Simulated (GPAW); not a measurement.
# As (Pm-3m): the As K absorption edge

What does one-electron theory with a core hole give for the As K edge of As (Pm-3m)?

Main program and level: GPAW 26.7.0; X-ray absorption from dipole matrix elements to empty bands, plane-wave PAW LDA.

This is a report of a sequence of runs, with most program output left out.

This is not the structure that As takes at ambient pressure and room temperature (space group No. 166); it is a model or a phase of other conditions.

## 1. The starting structure

The structure is cubic, space group Pm-3m (No. 221). Conventional cell: a = 2.704 Å, b = 2.704 Å, c = 2.704 Å, α = 90.00°, β = 90.00°, γ = 90.00°. As has 6 As at 2.70 Å nearest.

Structure file:

```
As
1.0
     2.70368    0.00000    0.00000
     0.00000    2.70368    0.00000
     0.00000    0.00000    2.70368
As
1
Direct
  0.50000 0.50000 0.50000
```

## 2. Ground state of the crystal

The ground state comes first: it tells whether the system has a gap, which decides how the excited electron is treated.

scf.py reads:

```python
import numpy as np
from ase import Atoms
from ase.parallel import parprint, paropen
from gpaw import GPAW, PW, FermiDirac, Mixer, MixerDif, setup_paths
from gpaw.test import gen
setup_paths.insert(0, '.')
gen('As', name='nch1s', xcname='LDA', corehole=(1, 0, 0), write_xml=True)
from gpaw.mpi import world
world.barrier()

atoms = Atoms('As',
    cell=[[2.70368174, 0, 0],
     [0, 2.70368174, 0],
     [0, 0, 2.70368174]],
    scaled_positions=[[0.5, 0.5, 0.5]],
    pbc=True)
atoms.calc = calc = GPAW(legacy_gpaw=True, mode=PW(430), xc='LDA', setups={0: 'nch1s'},
    kpts={'size': (9, 9, 9), 'gamma': True}, occupations=FermiDirac(0.05),
    charge=0, mixer=Mixer(0.1, 5, 50), maxiter=150,
    convergence={'density': 0.0001}, txt='scf.txt')
energy = atoms.get_potential_energy() + calc.get_reference_energy()
ef = calc.get_fermi_level()
out = dict(energy=energy, fermi=ef, forces=atoms.get_forces().tolist())
parprint(f'all-electron energy {energy:.4f} eV, Fermi level {ef:.4f} eV')
ev = np.array([[calc.get_eigenvalues(k, s) for k in range(len(calc.get_ibz_k_points()))] for s in range(calc.get_number_of_spins())])
out['homo'], out['lumo'], out['counts'] = ev[ev < ef].max(), ev[ev > ef].min(), sorted(set((ev < ef).sum((0, 2)).tolist()))
out['filled'] = (ev[:, 0] < ef).sum(1).tolist()
import json
with paropen('out.json', 'w') as f:
    json.dump(out, f)
```

The run is started by

```bash
OMP_NUM_THREADS=1 mpirun -n 4 gpaw python scf.py
```

Wall time 2.6 s (4 MPI ranks of Arm Neoverse V2, shared host); peak memory 0.15 GiB; 9.9 s of CPU time.

The mesh shows no gap, so the system is treated as a metal and the core electron is put at the Fermi level (neutral cell).

## 3. Spectrum without a core hole, As atom 1

This cheap baseline ignores the attraction of the hole: it shows the absorber's empty states as they are in the ground state. The data set with a hole of occupation 0 only carries the core orbital.

The absorber has 6 As at 2.70 Å (octahedral, site symmetry m-3m).

xas.py reads:

```python
import numpy as np
from ase import Atoms
from ase.parallel import parprint, paropen
from gpaw import GPAW, PW, FermiDirac, Mixer, MixerDif, setup_paths
from gpaw.test import gen
setup_paths.insert(0, '.')
gen('As', name='nch1s', xcname='LDA', corehole=(1, 0, 0), write_xml=True)
from gpaw.mpi import world
world.barrier()

atoms = Atoms('As',
    cell=[[2.70368174, 0, 0],
     [0, 2.70368174, 0],
     [0, 0, 2.70368174]],
    scaled_positions=[[0.5, 0.5, 0.5]],
    pbc=True)
atoms.calc = calc = GPAW(legacy_gpaw=True, mode=PW(430), xc='LDA', setups={0: 'nch1s'},
    kpts={'size': (12, 12, 12), 'gamma': True}, occupations=FermiDirac(0.1),
    charge=0, mixer=Mixer(0.1, 5, 50), maxiter=150,
    convergence={'density': 0.0001}, txt='scf.txt')
energy = atoms.get_potential_energy() + calc.get_reference_energy()
ef = calc.get_fermi_level()
out = dict(energy=energy, fermi=ef, forces=atoms.get_forces().tolist())
parprint(f'all-electron energy {energy:.4f} eV, Fermi level {ef:.4f} eV')
ev = np.array([[calc.get_eigenvalues(k, s) for k in range(len(calc.get_ibz_k_points()))] for s in range(calc.get_number_of_spins())])
out['homo'], out['lumo'], out['counts'] = ev[ev < ef].max(), ev[ev > ef].min(), sorted(set((ev < ef).sum((0, 2)).tolist()))
out['filled'] = (ev[:, 0] < ef).sum(1).tolist()

from ase.units import Ha
from gpaw.xas import dipole_matrix_elements
nb = int(calc.get_number_of_electrons() / 2) + 15
top = nb
nscf = calc.fixed_density(kpts={'size': (9, 9, 9), 'gamma': True},
    convergence={'eigenstates': 1.0}, txt='nscf.txt')
nscf.diagonalize_full_hamiltonian(nbands=nb)
cell = atoms.cell.array
ops = [cell.T @ U.T @ np.linalg.inv(cell.T) for U in nscf.wfs.kd.symmetry.op_scc]
E = np.arange(-25, 34, 0.1)
fwhm = np.interp(E, [4, 25], [2.14, 3.5])
Y, X, zero, highest = 0, 0, 1e9, 1e9
for spin in range(nscf.get_number_of_spins()):
    wfs = nscf.wfs
    A = dipole_matrix_elements(wfs.setups[0])
    eps = np.zeros((wfs.kd.nibzkpts, nb))
    d = np.zeros((3, A.shape[1], wfs.kd.nibzkpts, nb), complex)
    for kpt in wfs.kpt_u:
        if kpt.s == spin and 0 in kpt.P_ani:
            eps[kpt.k] = kpt.eps_n * Ha
            d[:, :, kpt.k] = (kpt.weight * wfs.nspins / 2) ** 0.5 * np.inner(A, kpt.P_ani[0])
    world.sum(eps)
    world.sum(d)
    T = np.einsum('amkn,bmkn->abkn', d, d.conj()).real
    T = sum(np.einsum('ai,ijkn,bj->abkn', R, T, R) for R in ops) / len(ops)
    empty = eps > ef
    zero, highest = min(zero, eps[empty].min()), min(highest, eps[:, top - 1].min())
    lines = [(eps, T, empty)] if spin == 0 else lines + [(eps, T, empty)]
for eps, T, empty in lines:
    f = np.einsum('aakn->akn', T).reshape(3, -1)
    x = eps.ravel() - zero
    w = np.interp(x, E, fwhm) / 2.35482
    g = np.exp(-0.5 * ((E[:, None] - x) / w) ** 2) / (w * (2 * np.pi) ** 0.5)
    Y = Y + (f * empty.ravel()) @ g.T
    X = X + (f * ~empty.ravel()) @ g.T
out.update(E=E.round(2).tolist(), xas=Y.tolist(), xes=X.tolist(), zero=zero, valid=highest - zero, nk=len(eps), nb=nb)
for i in range(0, len(E), 10):
    parprint(f'{E[i]:7.2f}', *(f'{v:10.3e}' for v in Y[:, i]))
import json
with paropen('out.json', 'w') as f:
    json.dump(out, f)
```

The run is started by

```bash
OMP_NUM_THREADS=1 mpirun -n 4 gpaw python xas.py
```

It took 4.2 s on 4 MPI ranks; peak memory 0.17 GiB.

The As K spectrum, As atom 1, no core hole (energy from the lowest empty level; intensity scaled to a mean of 1 over the first 20 eV):

| E (eV) | intensity |
| --- | --- |
| -2.0 | 0.03 |
| -1.5 | 0.10 |
| -1.0 | 0.26 |
| -0.5 | 0.51 |
| 0.0 | 0.80 |
| 0.5 | 1.05 |
| 1.0 | 1.20 |
| 1.5 | 1.30 |
| 2.0 | 1.39 |
| 2.5 | 1.52 |
| 3.0 | 1.66 |
| 3.5 | 1.80 |
| 4.0 | 1.92 |
| 4.5 | 1.99 |
| 5.0 | 1.99 |
| 5.5 | 1.91 |
| 6.0 | 1.74 |
| 6.5 | 1.50 |
| 7.0 | 1.23 |
| 7.5 | 0.95 |
| 8.0 | 0.71 |
| 8.5 | 0.54 |
| 9.0 | 0.44 |
| 9.5 | 0.40 |
| 10.0 | 0.41 |
| 10.5 | 0.46 |
| 11.0 | 0.54 |
| 11.5 | 0.64 |
| 12.0 | 0.72 |
| 12.5 | 0.76 |
| 13.0 | 0.75 |
| 13.5 | 0.71 |
| 14.0 | 0.67 |
| 14.5 | 0.66 |
| 15.0 | 0.67 |
| 15.5 | 0.69 |
| 16.0 | 0.72 |
| 16.5 | 0.74 |
| 17.0 | 0.75 |
| 17.5 | 0.77 |
| 18.0 | 0.79 |
| 18.5 | 0.80 |
| 19.0 | 0.81 |
| 19.5 | 0.81 |
| 20.0 | 0.81 |
| 20.5 | 0.81 |
| 21.0 | 0.80 |
| 21.5 | 0.79 |
| 22.0 | 0.78 |
| 22.5 | 0.76 |
| 23.0 | 0.74 |
| 23.5 | 0.73 |
| 24.0 | 0.73 |
| 24.5 | 0.74 |
| 25.0 | 0.75 |
| 25.5 | 0.76 |
| 26.0 | 0.75 |
| 26.5 | 0.74 |
| 27.0 | 0.73 |
| 27.5 | 0.71 |

Main maxima below 27 eV (height): 4.8 eV (2.00), 12.6 eV (0.76) and 20.0 eV (0.81). A K edge sees empty p states on the absorber.

The same matrix elements for filled bands give the As K emission of As atom 1 (ground-state approximation; energy from the lowest empty level, largest value 1):

| E (eV) | emission |
| --- | --- |
| -24.00 | 0.00 |
| -23.25 | 0.00 |
| -22.50 | 0.00 |
| -21.75 | 0.00 |
| -21.00 | 0.00 |
| -20.25 | 0.00 |
| -19.50 | 0.00 |
| -18.75 | 0.00 |
| -18.00 | 0.00 |
| -17.25 | 0.00 |
| -16.50 | 0.00 |
| -15.75 | 0.00 |
| -15.00 | 0.01 |
| -14.25 | 0.01 |
| -13.50 | 0.02 |
| -12.75 | 0.03 |
| -12.00 | 0.05 |
| -11.25 | 0.05 |
| -10.50 | 0.06 |
| -9.75 | 0.05 |
| -9.00 | 0.04 |
| -8.25 | 0.05 |
| -7.50 | 0.11 |
| -6.75 | 0.23 |
| -6.00 | 0.40 |
| -5.25 | 0.61 |
| -4.50 | 0.83 |
| -3.75 | 0.96 |
| -3.00 | 0.99 |
| -2.25 | 0.99 |
| -1.50 | 0.89 |
| -0.75 | 0.63 |
| 0.00 | 0.33 |
| 0.75 | 0.11 |
| 1.50 | 0.03 |
| 2.25 | 0.00 |
| 3.00 | 0.00 |

Emission maxima: -2.6 eV (1.00).

## 4. Supercell without a hole, the energy reference

The photon energy needs a difference of total energies, so the cell and mesh of the coming hole run are first run without a hole.

Edit scf.py of step 2 so:

```diff
@@ -10,10 +10,21 @@
 
-atoms = Atoms('As',
-    cell=[[2.70368174, 0, 0],
-     [0, 2.70368174, 0],
-     [0, 0, 2.70368174]],
-    scaled_positions=[[0.5, 0.5, 0.5]],
+atoms = Atoms('As12',
+    cell=[[2.70368174, -5.40736349, 2.70368174],
+     [-2.70368174, -2.70368174, -5.40736349],
+     [5.40736349, -2.70368174, -2.70368174]],
+    scaled_positions=[[0.875, 0.625, 0.125],
+     [0.04166667, 0.125, 0.29166667],
+     [0.20833333, 0.625, 0.45833333],
+     [0.45833333, 0.375, 0.20833333],
+     [0.625, 0.875, 0.375],
+     [0.95833333, 0.875, 0.70833333],
+     [0.375, 0.125, 0.625],
+     [0.54166667, 0.625, 0.79166667],
+     [0.79166667, 0.375, 0.54166667],
+     [0.125, 0.375, 0.875],
+     [0.29166667, 0.875, 0.04166667],
+     [0.70833333, 0.125, 0.95833333]],
     pbc=True)
 atoms.calc = calc = GPAW(legacy_gpaw=True, mode=PW(430), xc='LDA', setups={0: 'nch1s'},
-    kpts={'size': (9, 9, 9), 'gamma': True}, occupations=FermiDirac(0.05),
+    kpts={'size': (5, 4, 5), 'gamma': True}, occupations=FermiDirac(0.1),
     charge=0, mixer=Mixer(0.1, 5, 50), maxiter=150,
```

The run is started by

```bash
OMP_NUM_THREADS=1 mpirun -n 4 gpaw python scf.py
```

Run time: 18 s. Hardware: 4 MPI ranks; peak memory 0.27 GiB.

Reference energy: -737102.634 eV with the cores included.

## 5. Spectrum with XCH, As atom 1

The holes are 6.6 Å apart. In GPAW the data set carries the hole's charge, so charge=0 means a charged cell and charge=-1 a neutral one. The excited electron is kept in the cell, where it fills the lowest empty states and screens the hole. After the field has converged, empty bands are computed with the density fixed and the dipole matrix elements are summed.

Edit xas.py of step 3 so:

```diff
@@ -6,3 +6,3 @@
 setup_paths.insert(0, '.')
-gen('As', name='nch1s', xcname='LDA', corehole=(1, 0, 0), write_xml=True)
+gen('As', name='fch1s', xcname='LDA', corehole=(1, 0, 1), write_xml=True)
 from gpaw.mpi import world
@@ -10,11 +10,22 @@
 
-atoms = Atoms('As',
-    cell=[[2.70368174, 0, 0],
-     [0, 2.70368174, 0],
-     [0, 0, 2.70368174]],
-    scaled_positions=[[0.5, 0.5, 0.5]],
+atoms = Atoms('As12',
+    cell=[[2.70368174, -5.40736349, 2.70368174],
+     [-2.70368174, -2.70368174, -5.40736349],
+     [5.40736349, -2.70368174, -2.70368174]],
+    scaled_positions=[[0.875, 0.625, 0.125],
+     [0.04166667, 0.125, 0.29166667],
+     [0.20833333, 0.625, 0.45833333],
+     [0.45833333, 0.375, 0.20833333],
+     [0.625, 0.875, 0.375],
+     [0.95833333, 0.875, 0.70833333],
+     [0.375, 0.125, 0.625],
+     [0.54166667, 0.625, 0.79166667],
+     [0.79166667, 0.375, 0.54166667],
+     [0.125, 0.375, 0.875],
+     [0.29166667, 0.875, 0.04166667],
+     [0.70833333, 0.125, 0.95833333]],
     pbc=True)
-atoms.calc = calc = GPAW(legacy_gpaw=True, mode=PW(430), xc='LDA', setups={0: 'nch1s'},
-    kpts={'size': (12, 12, 12), 'gamma': True}, occupations=FermiDirac(0.1),
-    charge=0, mixer=Mixer(0.1, 5, 50), maxiter=150,
+atoms.calc = calc = GPAW(legacy_gpaw=True, mode=PW(430), xc='LDA', setups={0: 'fch1s'},
+    kpts={'size': (5, 4, 5), 'gamma': True}, occupations=FermiDirac(0.1),
+    charge=-1, mixer=Mixer(0.1, 5, 50), maxiter=150,
     convergence={'density': 0.0001}, txt='scf.txt')
@@ -30,10 +41,9 @@
 from gpaw.xas import dipole_matrix_elements
-nb = int(calc.get_number_of_electrons() / 2) + 15
-top = nb
-nscf = calc.fixed_density(kpts={'size': (9, 9, 9), 'gamma': True},
-    convergence={'eigenstates': 1.0}, txt='nscf.txt')
-nscf.diagonalize_full_hamiltonian(nbands=nb)
+nb = int(calc.get_number_of_electrons() / 2) + 144
+top, nb = nb, nb + 8 + nb // 12
+nscf = calc.fixed_density(kpts={'size': (5, 4, 5), 'gamma': True}, nbands=nb,
+    convergence={'bands': top, 'eigenstates': 1e-5}, maxiter=60, txt='nscf.txt')
 cell = atoms.cell.array
 ops = [cell.T @ U.T @ np.linalg.inv(cell.T) for U in nscf.wfs.kd.symmetry.op_scc]
-E = np.arange(-25, 34, 0.1)
+E = np.arange(-6, 34, 0.1)
 fwhm = np.interp(E, [4, 25], [2.14, 3.5])
```

The run is started by

```bash
OMP_NUM_THREADS=1 mpirun -n 4 gpaw python xas.py
```

The job ended after 3.2 min (4 MPI ranks; peak memory 0.51 GiB).

The As K spectrum, As atom 1, excited-electron core hole (neutral cell) (energy from the lowest empty level; intensity scaled to a mean of 1 over the first 20 eV):

| E (eV) | intensity |
| --- | --- |
| -2.00 | 0.02 |
| -1.25 | 0.14 |
| -0.50 | 0.48 |
| 0.25 | 0.99 |
| 1.00 | 1.48 |
| 1.75 | 1.76 |
| 2.50 | 1.87 |
| 3.25 | 1.91 |
| 4.00 | 1.91 |
| 4.75 | 1.77 |
| 5.50 | 1.51 |
| 6.25 | 1.18 |
| 7.00 | 0.85 |
| 7.75 | 0.58 |
| 8.50 | 0.41 |
| 9.25 | 0.37 |
| 10.00 | 0.42 |
| 10.75 | 0.54 |
| 11.50 | 0.66 |
| 12.25 | 0.74 |
| 13.00 | 0.76 |
| 13.75 | 0.74 |
| 14.50 | 0.73 |
| 15.25 | 0.75 |
| 16.00 | 0.78 |
| 16.75 | 0.81 |
| 17.50 | 0.84 |
| 18.25 | 0.86 |
| 19.00 | 0.86 |
| 19.75 | 0.86 |
| 20.50 | 0.86 |
| 21.25 | 0.85 |
| 22.00 | 0.83 |
| 22.75 | 0.81 |
| 23.50 | 0.80 |
| 24.25 | 0.79 |
| 25.00 | 0.79 |
| 25.75 | 0.79 |
| 26.50 | 0.80 |
| 27.25 | 0.81 |
| 28.00 | 0.82 |
| 28.75 | 0.84 |
| 29.50 | 0.87 |
| 30.25 | 0.89 |

Main maxima below 30 eV (height): 3.6 eV (1.92) and 19.0 eV (0.86). 

## 6. Supercell without a hole, the energy reference

The cell and mesh change for the next run, so it gets a reference energy of its own.

scf.py reads:

```python
import numpy as np
from ase import Atoms
from ase.parallel import parprint, paropen
from gpaw import GPAW, PW, FermiDirac, Mixer, MixerDif, setup_paths
from gpaw.test import gen
setup_paths.insert(0, '.')
gen('As', name='nch1s', xcname='LDA', corehole=(1, 0, 0), write_xml=True)
from gpaw.mpi import world
world.barrier()

atoms = Atoms('As6',
    cell=[[-2.70368174, 2.70368174, 2.70368174],
     [-2.70368174, -2.70368174, -2.70368174],
     [0, -2.70368174, 5.40736349]],
    scaled_positions=[[0, 0.5, 0],
     [0.5, 0, 0],
     [0.16666667, 0.33333333, 0.33333333],
     [0.66666667, 0.83333333, 0.33333333],
     [0.33333333, 0.16666667, 0.66666667],
     [0.83333333, 0.66666667, 0.66666667]],
    pbc=True)
atoms.calc = calc = GPAW(legacy_gpaw=True, mode=PW(430), xc='LDA', setups={0: 'nch1s'},
    kpts={'size': (6, 6, 5), 'gamma': True}, occupations=FermiDirac(0.1),
    charge=0, mixer=Mixer(0.1, 5, 50), maxiter=150,
    convergence={'density': 0.0001}, txt='scf.txt')
energy = atoms.get_potential_energy() + calc.get_reference_energy()
ef = calc.get_fermi_level()
out = dict(energy=energy, fermi=ef, forces=atoms.get_forces().tolist())
parprint(f'all-electron energy {energy:.4f} eV, Fermi level {ef:.4f} eV')
ev = np.array([[calc.get_eigenvalues(k, s) for k in range(len(calc.get_ibz_k_points()))] for s in range(calc.get_number_of_spins())])
out['homo'], out['lumo'], out['counts'] = ev[ev < ef].max(), ev[ev > ef].min(), sorted(set((ev < ef).sum((0, 2)).tolist()))
out['filled'] = (ev[:, 0] < ef).sum(1).tolist()
import json
with paropen('out.json', 'w') as f:
    json.dump(out, f)
```

The run is started by

```bash
OMP_NUM_THREADS=1 mpirun -n 4 gpaw python scf.py
```

Wall time 13 s (4 MPI ranks); peak memory 0.21 GiB; 51 s of CPU time.

Reference energy: -368551.337 eV with the cores included.

## 7. Spectrum with XCH, As atom 1

A smaller cell brings the holes closer; here they are 4.7 Å apart.

Changed against the first core-hole run: supercell atoms from 12 to 6; the field's mesh follows (5×4×5 to 6×6×5).

Edit xas.py of step 5 so:

```diff
@@ -10,21 +10,15 @@
 
-atoms = Atoms('As12',
-    cell=[[2.70368174, -5.40736349, 2.70368174],
-     [-2.70368174, -2.70368174, -5.40736349],
-     [5.40736349, -2.70368174, -2.70368174]],
-    scaled_positions=[[0.875, 0.625, 0.125],
-     [0.04166667, 0.125, 0.29166667],
-     [0.20833333, 0.625, 0.45833333],
-     [0.45833333, 0.375, 0.20833333],
-     [0.625, 0.875, 0.375],
-     [0.95833333, 0.875, 0.70833333],
-     [0.375, 0.125, 0.625],
-     [0.54166667, 0.625, 0.79166667],
-     [0.79166667, 0.375, 0.54166667],
-     [0.125, 0.375, 0.875],
-     [0.29166667, 0.875, 0.04166667],
-     [0.70833333, 0.125, 0.95833333]],
+atoms = Atoms('As6',
+    cell=[[-2.70368174, 2.70368174, 2.70368174],
+     [-2.70368174, -2.70368174, -2.70368174],
+     [0, -2.70368174, 5.40736349]],
+    scaled_positions=[[0, 0.5, 0],
+     [0.5, 0, 0],
+     [0.16666667, 0.33333333, 0.33333333],
+     [0.66666667, 0.83333333, 0.33333333],
+     [0.33333333, 0.16666667, 0.66666667],
+     [0.83333333, 0.66666667, 0.66666667]],
     pbc=True)
 atoms.calc = calc = GPAW(legacy_gpaw=True, mode=PW(430), xc='LDA', setups={0: 'fch1s'},
-    kpts={'size': (5, 4, 5), 'gamma': True}, occupations=FermiDirac(0.1),
+    kpts={'size': (6, 6, 5), 'gamma': True}, occupations=FermiDirac(0.1),
     charge=-1, mixer=Mixer(0.1, 5, 50), maxiter=150,
@@ -41,5 +35,5 @@
 from gpaw.xas import dipole_matrix_elements
-nb = int(calc.get_number_of_electrons() / 2) + 144
+nb = int(calc.get_number_of_electrons() / 2) + 74
 top, nb = nb, nb + 8 + nb // 12
-nscf = calc.fixed_density(kpts={'size': (5, 4, 5), 'gamma': True}, nbands=nb,
+nscf = calc.fixed_density(kpts={'size': (6, 6, 5), 'gamma': True}, nbands=nb,
     convergence={'bands': top, 'eigenstates': 1e-5}, maxiter=60, txt='nscf.txt')
```

The run is started by

```bash
OMP_NUM_THREADS=1 mpirun -n 4 gpaw python xas.py
```

It took 1.7 min on 4 MPI ranks; peak memory 0.39 GiB.

| E (eV) | first run | this run |
| --- | --- | --- |
| -2.0 | 0.02 | 0.03 |
| -1.0 | 0.22 | 0.24 |
| 0.0 | 0.81 | 0.82 |
| 1.0 | 1.48 | 1.36 |
| 2.0 | 1.81 | 1.71 |
| 3.0 | 1.90 | 2.03 |
| 4.0 | 1.91 | 2.11 |
| 5.0 | 1.69 | 1.74 |
| 6.0 | 1.29 | 1.21 |
| 7.0 | 0.85 | 0.77 |
| 8.0 | 0.51 | 0.45 |
| 9.0 | 0.37 | 0.36 |
| 10.0 | 0.42 | 0.45 |
| 11.0 | 0.58 | 0.62 |
| 12.0 | 0.72 | 0.75 |
| 13.0 | 0.76 | 0.77 |
| 14.0 | 0.73 | 0.74 |
| 15.0 | 0.74 | 0.74 |
| 16.0 | 0.78 | 0.77 |
| 17.0 | 0.82 | 0.81 |
| 18.0 | 0.85 | 0.84 |
| 19.0 | 0.86 | 0.86 |
| 20.0 | 0.86 | 0.87 |
| 21.0 | 0.85 | 0.86 |
| 22.0 | 0.83 | 0.83 |
| 23.0 | 0.81 | 0.80 |
| 24.0 | 0.79 | 0.79 |
| 25.0 | 0.79 | 0.78 |
| 26.0 | 0.79 | 0.79 |
| 27.0 | 0.80 | 0.81 |
| 28.0 | 0.82 | 0.83 |
| 29.0 | 0.85 | 0.86 |
| 30.0 | 0.88 | 0.89 |

Against the first run the r.m.s. difference is 6 %. The highest intensity below 24 eV goes from 3.6 eV (1.92) to 3.8 eV (2.13).

The photon energy of the zero moves by +0.00 eV.

(Continued in part 2 of 2.)

[Logs are printed without paths, hosts, clocks, repeated set-up lines and the standing remarks that a program may print on its own settings, such as how far it seeks lower states.]

[Hosts, paths, dates, database ids (printed as entryN), source tags and the programs' standing remarks are cut or masked in the printed files.]

[Lists of maxima count a maximum above −3 eV only where it reaches 4 % of the highest in the window and stands out from its surroundings by 2 % of it (1.5 % where it reaches 55 %); shoulders and weaker maxima are passed over, and of the rest the first, up to two pre-edge ones and the few strongest are named.]
